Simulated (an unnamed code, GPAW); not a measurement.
# The basis that the transmission of a Pb chain with an N atom on top of one atom needs, part 2 of 2

How well does a Pb chain with an N atom on top of one atom conduct at low bias, and how far do basis and functional move the answer?

GPAW 26.7.0 and the unnamed code; GPAW LCAO, PAW setups; Landauer transmission from Green's functions with principal layers (ASE), zero bias.

So far, transmission at the Fermi level (one spin): step 3 (GPAW, dzp, PBE, GPAW) 1.46; step 4 (basis szp(dzp), PBE, GPAW) 1.56; step 5 (basis sz(dzp), PBE, GPAW) 1.55; step 6 (LDA) 1.49.

## Step 9: Temperature 1000, potential alignment off, mixing 0.02 (continued)

One spin. The transmission, zone mean by energy, zero at the Fermi level:

energy (eV), transmission, zone mean and a bar:
```
    -3.00       0.00 
    -2.85       0.00 
    -2.70       0.00 
    -2.55       0.00 
    -2.33       0.62 ############
    -2.17       0.75 ###############
    -2.02       0.80 ################
    -1.88       0.82 ################
    -1.73       0.84 #################
    -1.57       0.85 #################
    -1.35       0.86 #################
    -1.20       0.89 ##################
    -1.05       0.99 ####################
    -0.90       0.02 
    -0.75       0.05 #
    -0.60       0.94 ###################
    -0.38       1.41 ############################
    -0.23       1.49 ##############################
    -0.15       1.51 ##############################
    -0.07       1.50 ##############################
     0.00       1.47 #############################
     0.07       1.43 ############################
     0.23       1.34 ###########################
     0.38       1.27 #########################
     0.60       1.21 ########################
     0.75       1.19 ########################
     0.90       1.19 ########################
     1.05       1.20 ########################
     1.20       1.22 ########################
     1.35       1.25 #########################
     1.57       1.32 ##########################
     1.73       1.38 ###########################
     1.88       1.43 #############################
     2.02       1.48 #############################
     2.17       1.50 ##############################
     2.25       1.50 ##############################
     2.33       1.50 ##############################
     2.55       1.46 #############################
     2.70       1.35 ###########################
     2.85       0.98 ####################
     3.00       0.93 ##################
```

Not self-consistent under bias; the bias window is split evenly. Current through one cell, from the zero-bias transmission against bias:

| bias (V) | current through one cell, from the zero-bias transmission (μA) |
| --- | --- |
| 0.100 | 11.2 |
| 0.200 | 22.3 |
| 0.500 | 55.2 |
| 1.000 | 105 |
| 1.500 | 143 |
| 2.000 | 174 |

Table of transmission of the three most open eigenchannels by energy, zero at the Fermi level:

| energy (eV) | channel 1 | channel 2 | channel 3 |
| --- | --- | --- | --- |
| -2.4750 | 4.9e-6 | 0 | 0 |
| -2.2500 | 0.704 | 0 | 0 |
| -2.0250 | 0.799 | 0 | 0 |
| -1.7250 | 0.840 | 0 | 0 |
| -1.5000 | 0.854 | 0 | 0 |
| -1.2750 | 0.875 | 0 | 0 |
| -0.9750 | 0.785 | 0 | 0 |
| -0.7500 | 0.0545 | 5.8e-9 | 4.4e-11 |
| -0.5250 | 0.758 | 0.349 | 0.0930 |
| -0.2250 | 0.936 | 0.404 | 0.156 |
| 0.0000 | 0.956 | 0.419 | 0.0958 |
| 0.2250 | 0.949 | 0.371 | 0.0223 |
| 0.5250 | 0.946 | 0.277 | 7.3e-4 |
| 0.7500 | 0.949 | 0.226 | 0.0189 |
| 0.9750 | 0.950 | 0.188 | 0.0578 |
| 1.2750 | 0.950 | 0.147 | 0.138 |
| 1.5000 | 0.951 | 0.221 | 0.124 |
| 1.7250 | 0.952 | 0.319 | 0.109 |
| 2.0250 | 0.953 | 0.429 | 0.0936 |
| 2.2500 | 0.952 | 0.472 | 0.0783 |
| 2.4750 | 0.950 | 0.472 | 0.0583 |
| 2.7750 | 0.940 | 0.270 | 0.0210 |
| 3.0000 | 0.929 | 4.2e-9 | 7.3e-12 |

With these changes, and at 1000 K in place of 500 K, the conductance is 1.44 G₀ against 1.46 in the dzp run; T at the Fermi level, which temperature doesn't enter, is 1.47 against 1.46.

## Step 10: Another change of settings

A last run, with other settings again.

Input file run.py:

```python
import json
import numpy as np
from ase import Atoms
from ase.transport.calculators import TransportCalculator
from gpaw import GPAW, FermiDirac
from gpaw.lcao.tools import get_lcao_hamiltonian
from scipy.linalg import eigh

# The junction with lead layers at both ends, along the third cell vector
device = Atoms(
    ['Pb', 'Pb', 'Pb', 'Pb', 'Pb', 'Pb', 'N', 'Pb', 'Pb', 'Pb', 'Pb', 'Pb'],
    positions=[
        [4.50000, 4.50000, 1.45000],
        [4.50000, 4.50000, 4.35000],
        [4.50000, 4.50000, 7.25000],
        [4.50000, 4.50000, 10.15000],
        [4.50000, 4.50000, 13.05000],
        [4.50000, 4.50000, 15.95000],
        [6.44610, 4.50000, 15.95000],
        [4.50000, 4.50000, 18.85000],
        [4.50000, 4.50000, 21.75000],
        [4.50000, 4.50000, 24.65000],
        [4.50000, 4.50000, 27.55000],
        [4.50000, 4.50000, 30.45000]],
    cell=[[9.0, 0.0, 0.0], [0.0, 9.0, 0.0], [0.0, 0.0, 31.9]],
    pbc=True)

# One principal layer of the lead: the first 1 atoms of the device
lead = Atoms(
    ['Pb'],
    positions=[
        [4.50000, 4.50000, 1.45000]],
    cell=[[9.0, 0.0, 0.0], [0.0, 9.0, 0.0], [0.0, 0.0, 2.9]],
    pbc=True)

settings = dict(mode='lcao', basis='dzp', xc='PBE', h=0.18,
                occupations=FermiDirac(0.1), maxiter=75,
                mixer=dict(beta=0.1, nmaxold=8, weight=100.0),
                convergence=dict(density=0.0001))
energies = np.arange(-3, 3 + 1e-9, 0.075)
eta = 0.0001
n1, n2 = 1, 1
# k and -k transmit alike, so half of the mesh across the current serves
mesh = [(i, j) for i in range(n1) for j in range(n2) if (i, j) <= (-i % n1, -j % n2)]
weights = np.array([1 if (i, j) == (-i % n1, -j % n2) else 2 for i, j in mesh]) / (n1 * n2)

# [... helper functions left out ...]
fermi_lead = ground_state(lead, (1, 1, 13), 'lead.txt')
fermi_device = ground_state(device, (1, 1, 3), 'device.txt')
# [... loop over the mesh left out, but for ...]
        # Shift the lead onto the potential of the device's first layer
        shift = ((H[:, 0, 0] - H0[:, 0, 0]) / S0[0, 0]).real.mean()
# [...]
kT = 8.617333e-5 * 500
bias = [0.1, 0.2, 0.5, 1.0, 1.5, 2.0]
# [... integrals and printing left out ...]
```

Started as:

```sh
$ OMP_NUM_THREADS=1 OPENBLAS_NUM_THREADS=2 python run.py
```

The run ended with an error.

The program's message: “LinAlgError: The leading minor of order 21 of B is not positive definite. The factorization of B could not be completed and no eigenvalues or eigenvectors were computed.”

The change that led to it: n_lead = 1 and period = 2.9.

## Step 11: Outcome

```json
{
  "conductance": "1.46 G₀",
  "transmission at the Fermi level, mean of the spins": "1.46",
  "thermopower": "3.73 μV/K"
}
```

In the dzp basis the junction conducts 1.46 G₀ at 500 K, with T = 1.46 a spin at the Fermi level; the sz basis reaches that conductance within 10 %. At the Fermi level the three most open eigenchannels pass 0.95, 0.42 and 0.093. Measured against the first run (dzp), the nearest curve is that of dzp-LDA (r.m.s. 0.045) and the farthest that of sz (0.19). The geometry was built from estimated bond lengths and not relaxed, so the numbers describe this model structure. The run had no spin polarisation, so a magnetic state, which chains and small molecules with open shells often have, wasn't tested. Spin-orbit coupling is left out, which matters for the heavy atoms here. An evenly spaced straight chain is an idealisation: free chains tend to dimerise, zigzag or, where a band edge lies near the Fermi level, turn magnetic. The currents use the zero-bias T(E) throughout, which holds only while the bias is small against the distance to the nearest feature. The energy step is wider than the thermal energy, so the conductance and thermopower rest on interpolation of T(E).

[Logs are printed without paths, hosts, clocks, repeated set-up lines and the standing remarks that a program may print on its own settings, such as how far it seeks lower states.]

[Hosts, paths, dates, database ids (printed as entryN), source tags and the programs' standing remarks are cut or masked in the printed files.]
